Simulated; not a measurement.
# Simulated STM of W(211)

Aim: Tersoff-Hamann images and vacuum spectra of W(211).

Calculated with an electronic-structure code; plane-wave DFT, PBE, built-in PAW, in the first sound run; inputs show where later runs differ.

Most raw output is cut from this account.

## 1. The structure

The cell holds 7 atoms: 7 W. Its edges and angles: a = 2.737 Å, b = 4.469 Å, c = 24.740 Å, α = 90.0°, β = 90.0°, γ = 90.0°. Vacuum lies along c.

Structure file:

```cif
data_structure
_symmetry_space_group_name_H-M 'P 1'
_symmetry_Int_Tables_number 1
_cell_length_a 2.7366
_cell_length_b 4.4689
_cell_length_c 24.7404
_cell_angle_alpha 90.000
_cell_angle_beta 90.000
_cell_angle_gamma 90.000
_cell_volume 302.57
loop_
_atom_site_label
_atom_site_type_symbol
_atom_site_fract_x
_atom_site_fract_y
_atom_site_fract_z
_atom_site_occupancy
W1 W 0.00000 0.50000 0.34357 1
W2 W 0.33333 0.00000 0.39571 1
W3 W 0.66667 0.50000 0.44786 1
W4 W 0.00000 0.00000 0.50000 1
W5 W 0.33333 0.50000 0.55214 1
W6 W 0.66667 0.00000 0.60429 1
W7 W 0.00000 0.50000 0.65643 1
```

## 2. Relaxation

The structure is relaxed first, because levels and dipoles at a surface follow the positions of the outer atoms.

input.yaml

```yaml
crystal:
  lattice:
    - [2.73664028, 0.0, 0.0]
    - [0.0, 4.46891486, 0.0]
    - [0.0, 0.0, 24.7403875872]
  atoms:
    - { symbol: W, position: [0.0, 0.5, 0.3435677784] }
    - { symbol: W, position: [0.33333333, 0.0, 0.3957118523] }
    - { symbol: W, position: [0.66666667, 0.5, 0.4478559261] }
    - { symbol: W, position: [0.0, 0.0, 0.5] }
    - { symbol: W, position: [0.33333333, 0.5, 0.5521440739] }
    - { symbol: W, position: [0.66666667, 0.0, 0.6042881477] }
    - { symbol: W, position: [0.0, 0.5, 0.6564322216] }
kpoints:
  mp_grid: { grid: [10, 6, 1] }
hamiltonian:
  xc: pbe
scf:
  occupations: { method: fermi_dirac, width: 0.1 }
  convergence: { dr2_threshold: 1.0e-08 }
efield:
  axis: 3
  dipole_correction: true
  ramp_position: 0.97
  ramp_width: 0.06
relax:
  f_tol: 0.015
  max_steps: 90
  constraints: [{ sites: [0, 1] }]
output:
  write_potential: true
  write_density: true
  volumetric_format: npy
```

On the command line:

```console
dft run input.yaml --threads 2 --pin off --max-ram 3072MiB --backend cpu --events-out ev --progress --plain --runs-dir out
```

The job ended after 3.7 min (2 threads of Arm Neoverse N1, shared host; peak memory 0.74 GiB; 7.2 min of CPU time).

The steps of the relaxation:

```csv
step,energy less that of the first step (eV),largest force component (eV/Å)
1,0.0000,1.7115
2,-0.1117,1.6766
3,-0.2275,0.2377
4,-0.2198,0.2822
5,-0.2310,0.0413
6,-0.2311,0.0063
```

Relaxation step 4 was tried and not accepted.

The run keeps the 2 symmetry operations that it works with, so distortions that break them were not tested.

The atoms that moved most (Å):

```csv
atom,dx,dy,dz,length
W7,0.137,0.000,-0.131,0.190
W3,0.065,0.000,-0.067,0.093
W6,0.046,0.000,0.049,0.068
W4,0.032,0.000,-0.001,0.032
W5,0.022,0.000,0.014,0.026
```

This step gave:

* energy at zero smearing: -72688.3101 eV
* work function, upper face: 4.311 eV
* work function, lower face: 4.262 eV
* dipole along the normal: -0.003269 e·Å
* step between the vacuum levels: 0.04836 eV

The relaxation took 6 steps and lowered the energy by 0.23 eV; the largest force on the free atoms ends at 0.0063 eV/Å.

The work function of the upper face is 4.31 eV.

## 3. Images and spectra

This step: plane-wave DFT, PBE, built-in PAW; Tersoff-Hamann images.

In the Tersoff-Hamann model the current follows the density of the states between the Fermi level and the bias, at the tip's place. That density is a faint tail, so the mesh is dense, empty bands are added and converged tightly, and narrow windows give the spectrum.

input.yaml

```yaml
crystal:
  lattice:
    - [2.73664028, 0.0, 0.0]
    - [0.0, 4.46891486, 0.0]
    - [0.0, 0.0, 24.7403875872]
  atoms:
    - { symbol: W, position: [0.0, 0.5, 0.3435677784] }
    - { symbol: W, position: [0.33333333, 0.0, 0.3957118523] }
    - { symbol: W, position: [0.6902747705, 0.5, 0.4451360357] }
    - { symbol: W, position: [0.0116109426, 0.0, 0.499952934] }
    - { symbol: W, position: [0.3413115536, 0.5, 0.5527174047] }
    - { symbol: W, position: [0.6835272342, 0.0, 0.6062821182] }
    - { symbol: W, position: [0.0501820085, 0.5, 0.6511320154] }
kpoints:
  mp_grid: { grid: [22, 14, 1] }
hamiltonian:
  xc: pbe
scf:
  occupations: { method: fermi_dirac, width: 0.05 }
  convergence: { dr2_threshold: 1.0e-09 }
  n_extra_bands: 17
efield:
  axis: 3
  dipole_correction: true
  ramp_position: 0.97
  ramp_width: 0.06
output:
  band_densities:
    - { e_range: [-0.05, 0] }
    - { e_range: [-0.4, 0] }
    - { e_range: [-1.2, 0] }
    - { e_range: [0, 0.05] }
    - { e_range: [0, 0.4] }
    - { e_range: [0, 1.2] }
    - { e_range: [-2.0, -1.8] }
    - { e_range: [-1.8, -1.6] }
    - { e_range: [-1.6, -1.4] }
    - { e_range: [-1.4, -1.2] }
    - { e_range: [-1.2, -1.0] }
    - { e_range: [-1.0, -0.8] }
    - { e_range: [-0.8, -0.6] }
    - { e_range: [-0.6, -0.4] }
    - { e_range: [-0.4, -0.2] }
    - { e_range: [-0.2, 0.0] }
    - { e_range: [0.0, 0.2] }
    - { e_range: [0.2, 0.4] }
    - { e_range: [0.4, 0.6] }
    - { e_range: [0.6, 0.8] }
    - { e_range: [0.8, 1.0] }
    - { e_range: [1.0, 1.2] }
    - { e_range: [1.2, 1.4] }
    - { e_range: [1.4, 1.6] }
    - { e_range: [1.6, 1.8] }
    - { e_range: [1.8, 2.0] }
  band_residual_tolerance: 0.0001
  dos: { projected: true, e_range: [-5, 4] }
  write_potential: true
  write_density: true
  volumetric_format: npy
```

Run time: 4.4 min. Hardware: 2 threads; peak memory 2 GiB; 8.7 min of CPU time.

This step gave:

```yaml
energy_at_zero_smearing: -72688.2829 eV
work_function_upper_face: 4.288 eV
work_function_lower_face: 4.244 eV
dipole_along_the_normal: -0.002980 e·Å
decay_constant_at_minus_0p05_v: 1.101 Å⁻¹
decay_constant_at_minus_0p4_v: 1.110 Å⁻¹
decay_constant_at_minus_1p2_v: 1.140 Å⁻¹
decay_constant_at_plus_0p05_v: 1.220 Å⁻¹
decay_constant_at_plus_0p4_v: 1.054 Å⁻¹
decay_constant_at_plus_1p2_v: 1.037 Å⁻¹
step_between_the_vacuum_levels: 0.04409 eV
```

Tip height over the top atom over a1 and a2. Constant current at the density 4.096e-06 e/Å^3, sample bias +0.05 V.

Values in Å, 12 rows by 16 columns, each cell a mean:
```
3.57 3.58 3.60 3.64 3.67 3.70 3.72 3.74 3.74 3.74 3.72 3.70 3.67 3.64 3.61 3.58
3.73 3.74 3.75 3.78 3.80 3.83 3.84 3.85 3.86 3.85 3.84 3.82 3.80 3.77 3.75 3.73
3.90 3.91 3.92 3.94 3.96 3.97 3.99 4.00 4.00 3.99 3.98 3.97 3.95 3.93 3.92 3.90
4.02 4.03 4.04 4.05 4.07 4.09 4.09 4.10 4.10 4.10 4.09 4.08 4.06 4.05 4.03 4.03
4.11 4.11 4.12 4.14 4.15 4.16 4.17 4.18 4.18 4.17 4.16 4.15 4.14 4.13 4.12 4.11
4.14 4.15 4.16 4.17 4.18 4.19 4.20 4.21 4.21 4.20 4.20 4.19 4.17 4.16 4.15 4.14
4.13 4.14 4.15 4.16 4.17 4.18 4.19 4.20 4.20 4.19 4.19 4.18 4.16 4.15 4.14 4.13
4.08 4.09 4.10 4.11 4.13 4.14 4.15 4.15 4.15 4.15 4.14 4.13 4.11 4.10 4.09 4.08
3.98 3.98 4.00 4.01 4.03 4.04 4.05 4.06 4.06 4.06 4.05 4.04 4.02 4.00 3.99 3.98
3.84 3.85 3.86 3.88 3.90 3.92 3.93 3.94 3.94 3.94 3.93 3.91 3.89 3.87 3.85 3.84
3.66 3.67 3.69 3.71 3.74 3.77 3.79 3.80 3.80 3.80 3.79 3.77 3.74 3.71 3.68 3.67
3.54 3.54 3.57 3.60 3.64 3.67 3.70 3.71 3.72 3.71 3.70 3.68 3.64 3.61 3.57 3.55
```
Columns: a1 from 0 to 0.95; rows upwards: a2 from 0 to 0.967.

Tip height over the top atom over a1 and a2. Constant current at the density 6.618e-05 e/Å^3, sample bias +0.4 V.

Ten even steps from '0' (3.72 Å) to '9' (4.16 Å), each cell a mean:
```
00000000000000000000
11111111111111111111
22222222222222222222
33333444444444444333
55555555555555555555
66666666666666666666
77777777778877777777
88888888888888888888
99999999999999999999
99999999999999999999
99999999999999999999
99999999999999999999
99999999999999999999
88888888899998888888
77777778888888887777
66666677777777776666
55555555556655555555
44444444444444444444
22222333333333333222
11111111112221111111
00000000111111000000
00000000000000000000
```
Columns: a1 from 0 to 0.95; rows upwards: a2 from 0 to 0.967.

Tip height over the top atom over a1 and a2. Constant current at the density 3.733e-03 e/Å^3, sample bias +1.2 V.

Values in Å, 12 rows by 16 columns, each cell a mean:
```
1.84 1.82 1.79 1.75 1.71 1.68 1.67 1.68 1.71 1.74 1.78 1.81 1.83 1.85 1.86 1.85
2.10 2.10 2.09 2.08 2.07 2.06 2.05 2.05 2.05 2.06 2.07 2.08 2.09 2.10 2.10 2.11
2.40 2.40 2.40 2.40 2.40 2.39 2.39 2.39 2.38 2.38 2.38 2.38 2.38 2.39 2.39 2.39
2.59 2.60 2.60 2.60 2.60 2.60 2.60 2.59 2.59 2.59 2.58 2.58 2.58 2.58 2.58 2.59
2.72 2.73 2.73 2.73 2.73 2.73 2.73 2.73 2.72 2.72 2.72 2.71 2.71 2.71 2.72 2.72
2.77 2.78 2.78 2.78 2.79 2.79 2.78 2.78 2.78 2.77 2.77 2.76 2.76 2.76 2.77 2.77
2.76 2.77 2.77 2.77 2.77 2.77 2.77 2.77 2.76 2.76 2.75 2.75 2.75 2.75 2.75 2.76
2.68 2.69 2.69 2.69 2.69 2.69 2.69 2.69 2.68 2.68 2.67 2.67 2.67 2.67 2.67 2.68
2.52 2.52 2.53 2.53 2.53 2.52 2.52 2.52 2.51 2.51 2.51 2.51 2.51 2.51 2.51 2.52
2.29 2.29 2.29 2.29 2.28 2.28 2.27 2.27 2.27 2.27 2.27 2.27 2.28 2.28 2.29 2.29
1.98 1.97 1.96 1.94 1.92 1.90 1.89 1.89 1.91 1.92 1.94 1.96 1.97 1.98 1.99 1.99
1.78 1.75 1.71 1.67 1.61 1.57 1.56 1.57 1.62 1.66 1.70 1.74 1.77 1.79 1.80 1.80
```
Columns: a1 from 0 to 0.95; rows upwards: a2 from 0 to 0.967.

Tip height over the top atom over a1 and a2. Constant current at the density 1.545e-04 e/Å^3, sample bias -0.05 V.

Values in Å, 12 rows by 16 columns, each cell a mean:
```
1.65 1.66 1.67 1.67 1.68 1.68 1.68 1.68 1.67 1.67 1.66 1.66 1.65 1.65 1.65 1.65
2.00 2.01 2.02 2.03 2.03 2.03 2.03 2.03 2.02 2.02 2.01 2.00 2.00 1.99 1.99 2.00
2.36 2.36 2.37 2.37 2.38 2.38 2.38 2.37 2.37 2.36 2.36 2.35 2.35 2.35 2.35 2.35
2.58 2.59 2.59 2.59 2.60 2.60 2.59 2.59 2.59 2.58 2.58 2.58 2.57 2.57 2.57 2.58
2.73 2.73 2.73 2.73 2.74 2.74 2.74 2.73 2.73 2.73 2.72 2.72 2.72 2.72 2.72 2.72
2.78 2.78 2.79 2.79 2.79 2.79 2.79 2.79 2.78 2.78 2.78 2.78 2.77 2.77 2.78 2.78
2.77 2.77 2.77 2.78 2.78 2.78 2.78 2.77 2.77 2.77 2.76 2.76 2.76 2.76 2.76 2.76
2.68 2.68 2.69 2.69 2.69 2.69 2.69 2.69 2.68 2.68 2.68 2.67 2.67 2.67 2.67 2.68
2.50 2.50 2.51 2.51 2.52 2.52 2.52 2.51 2.51 2.50 2.50 2.50 2.49 2.49 2.49 2.50
2.23 2.24 2.25 2.25 2.26 2.26 2.26 2.26 2.25 2.24 2.24 2.23 2.23 2.23 2.23 2.23
1.85 1.85 1.86 1.87 1.88 1.88 1.88 1.87 1.87 1.86 1.85 1.85 1.84 1.84 1.84 1.84
1.57 1.57 1.58 1.58 1.59 1.59 1.59 1.59 1.59 1.58 1.58 1.57 1.57 1.57 1.57 1.57
```
Columns: a1 from 0 to 0.95; rows upwards: a2 from 0 to 0.967.

Density over a1 and a2. Constant height 4 Å over the top atom, sample bias -0.05 V.

Ten even steps from '0' (3.41 × 1e-6 e/Å³) to '9' (9.57 × 1e-6 e/Å³), each cell a mean:
```
00000000000000000000
00000000000000000000
11111111111111111111
22222222222222222222
33333333333333333333
55555555555555555555
66666666666666666666
77777777777777777777
88888899999888888888
99999999999999999999
99999999999999999999
99999999999999999999
99999999999999999999
88888888888888888888
66666666666666666666
55555555555555555555
44444444444444444444
22222222222222222222
11111111111111111111
00000000000000000000
00000000000000000000
00000000000000000000
```
Columns: a1 from 0 to 0.95; rows upwards: a2 from 0 to 0.967.

The local density of states 4 A over the top atom by energy, zero at the Fermi level; values in e/(Å³ eV):

```csv
energy (eV),mean over the cell,over W (atom 7)
-1.90,1.0e-5,1.2e-5
-1.70,1.4e-5,1.6e-5
-1.50,1.7e-5,2.2e-5
-1.30,2.0e-5,2.8e-5
-1.10,2.9e-5,3.8e-5
-0.90,3.1e-5,3.4e-5
-0.70,6.2e-5,6.9e-5
-0.50,8.2e-5,9.8e-5
-0.30,1.0e-4,1.2e-4
-0.10,7.3e-5,9.8e-5
-0.03,1.3e-4,1.9e-4
0.03,8.2e-5,1.2e-4
0.10,1.3e-4,1.9e-4
0.30,2.0e-4,2.7e-4
0.50,1.4e-4,2.1e-4
0.70,1.5e-4,2.4e-4
0.90,1.3e-4,1.9e-4
1.10,1.5e-4,2.2e-4
1.30,2.3e-4,3.4e-4
1.50,4.3e-4,6.0e-4
1.70,3.1e-4,4.4e-4
1.90,3.0e-4,4.1e-4
```

States from -0.05 to 0 eV. Planar mean of the window's density against height over the top atom:

```csv
height over the top atom (Å),planar mean of the window's density (e/Å³)
1.50,9.3e-4
1.75,6.3e-4
2.00,4.1e-4
2.25,2.5e-4
2.50,1.5e-4
2.75,9.3e-5
3.00,5.5e-5
3.25,3.2e-5
3.50,1.9e-5
3.75,1.1e-5
4.00,6.4e-6
4.25,3.7e-6
4.50,2.1e-6
4.75,1.2e-6
5.00,6.8e-7
5.25,3.8e-7
5.50,2.2e-7
5.75,1.2e-7
6.00,6.9e-8
6.25,3.9e-8
6.50,2.2e-8
6.75,1.2e-8
7.00,6.7e-9
```

Projected DOS per atom over height of the atomic layer and energy from the Fermi level. Layers: W W W W W W W from below.

Values in states/eV, 22 rows by 7 columns, each cell a mean:
```
1.20 1.06 1.19 1.36 1.24 1.19 1.16
1.16 1.06 1.06 1.15 1.31 1.18 1.25
1.51 1.10 1.33 1.17 1.37 1.05 1.57
1.69 1.08 1.38 1.04 1.26 1.07 1.43
1.46 0.97 1.07 0.79 0.91 0.96 1.15
1.02 0.79 0.74 0.61 0.68 0.80 0.89
1.24 0.84 0.67 0.69 0.62 0.81 1.06
1.24 0.66 0.60 0.50 0.52 0.77 1.18
0.94 0.54 0.34 0.33 0.32 0.60 0.85
1.06 0.66 0.37 0.35 0.34 0.69 0.94
1.21 0.67 0.33 0.41 0.29 0.77 1.07
1.85 0.90 0.73 0.94 0.71 1.01 1.69
1.77 1.26 0.95 1.06 0.96 1.17 1.90
1.56 1.22 1.08 1.22 1.07 1.17 1.43
1.48 1.25 1.02 1.14 1.07 1.16 1.32
1.17 1.37 1.15 1.16 1.14 1.29 1.15
1.43 1.71 1.68 1.86 1.70 1.77 1.62
0.61 1.01 1.39 1.23 1.49 1.07 0.77
0.36 0.68 0.63 0.55 0.66 0.68 0.41
0.48 0.76 0.70 0.78 0.67 0.66 0.48
0.59 0.85 0.99 0.74 0.95 0.84 0.63
0.75 1.03 1.43 0.99 1.40 1.04 0.82
```
Columns: height of the atomic layer (Å) from 8.5 to 16.1 (not evenly spaced); rows upwards: energy from the Fermi level (eV) from -4.97 to 2.73.

Band density in the ca plane at fractional y = 0.500, with atoms of W within 0.2 Å of it.

Ten steps, logarithmic in the rise over the least value, from '0' (0.00 × 1e-2 Å⁻³) to '9' (1.23 × 1e-2 Å⁻³), each cell a mean:
```
01234678988975467765334554348988887543100000
01234678888865677776434664346777876543100000
01234678777655787776534676544556776543110000
01234577765445677765544676654456776543110000
01234567775544567754456667655666777543110000
01234577887764356653457767546887887643110000
01234578889974246643356776457988887643110000
01234678888985357753335675458987887643110000
```
Columns run along c (16.0 Å, from fractional 0.21 to 0.85 of the cell), rows up along a (2.7 Å). Atoms in or near the plane, at fractional coordinates: W at (0.34, 0.00), W at (0.45, 0.69), W at (0.55, 0.34), W at (0.65, 0.05).

Band density in the ca plane at fractional y = 0.500, with atoms of W within 0.2 Å of it.

Ten steps, logarithmic in the rise over the least value, from '0' (0.000 Å⁻³) to '9' (0.069 Å⁻³), each cell a mean:
```
01234678889986567765334554347998987542100000
01234678889975677776434554346888987542100000
01234678887765676675445665545678887543100000
01234678876555666765445666655568887543100000
01234678886544556654456667656778887542100000
01234678988754345544457777557998887542100000
01234678999974345543346776558998886542100000
01234678889985456653335665458988876542100000
```
Columns run along c (16.0 Å, from fractional 0.21 to 0.85 of the cell), rows up along a (2.7 Å). Atoms in or near the plane, at fractional coordinates: W at (0.34, 0.00), W at (0.45, 0.69), W at (0.55, 0.34), W at (0.65, 0.05).

Band density in the ca plane at fractional y = 0.500, with atoms of W within 0.2 Å of it.

Values in Å⁻³, 5 rows by 16 columns, each cell a mean:
```
0.00 0.01 0.07 0.15 0.14 0.05 0.05 0.01 0.02 0.01 0.09 0.15 0.06 0.01 0.00 0.00
0.00 0.01 0.07 0.12 0.05 0.05 0.06 0.02 0.03 0.02 0.03 0.11 0.06 0.01 0.00 0.00
0.00 0.01 0.08 0.09 0.02 0.03 0.05 0.02 0.05 0.03 0.03 0.11 0.06 0.01 0.00 0.00
0.00 0.01 0.09 0.15 0.05 0.02 0.02 0.01 0.05 0.04 0.11 0.14 0.05 0.01 0.00 0.00
0.00 0.01 0.09 0.16 0.10 0.02 0.03 0.01 0.04 0.03 0.12 0.12 0.05 0.01 0.00 0.00
```
Columns run along c (16.0 Å, from fractional 0.21 to 0.85 of the cell), rows up along a (2.7 Å). Atoms in or near the plane, at fractional coordinates: W at (0.34, 0.00), W at (0.45, 0.69), W at (0.55, 0.34), W at (0.65, 0.05).

By hand: a state at energy E under a flat barrier decays with κ = 0.512 √(barrier in eV) Å⁻¹. For the window at +0.05 V the mean barrier is 4.29 − (+0.03) = 4.26 eV, so κ = 1.06 Å⁻¹ for states at the zone centre; the fit gives 1.22 Å⁻¹. It is larger, as for states with momentum along the surface, which decay faster.

Over the biases and setpoints the corrugation runs from 0.23 to 1.3 Å.

(Continued in part 2 of 2.)

[Logs are printed without paths, hosts, clocks, repeated set-up lines and the standing remarks that a program may print on its own settings, such as how far it seeks lower states.]

[Hosts, paths, dates, database ids (printed as entryN), source tags and the programs' standing remarks are cut or masked in the printed files.]
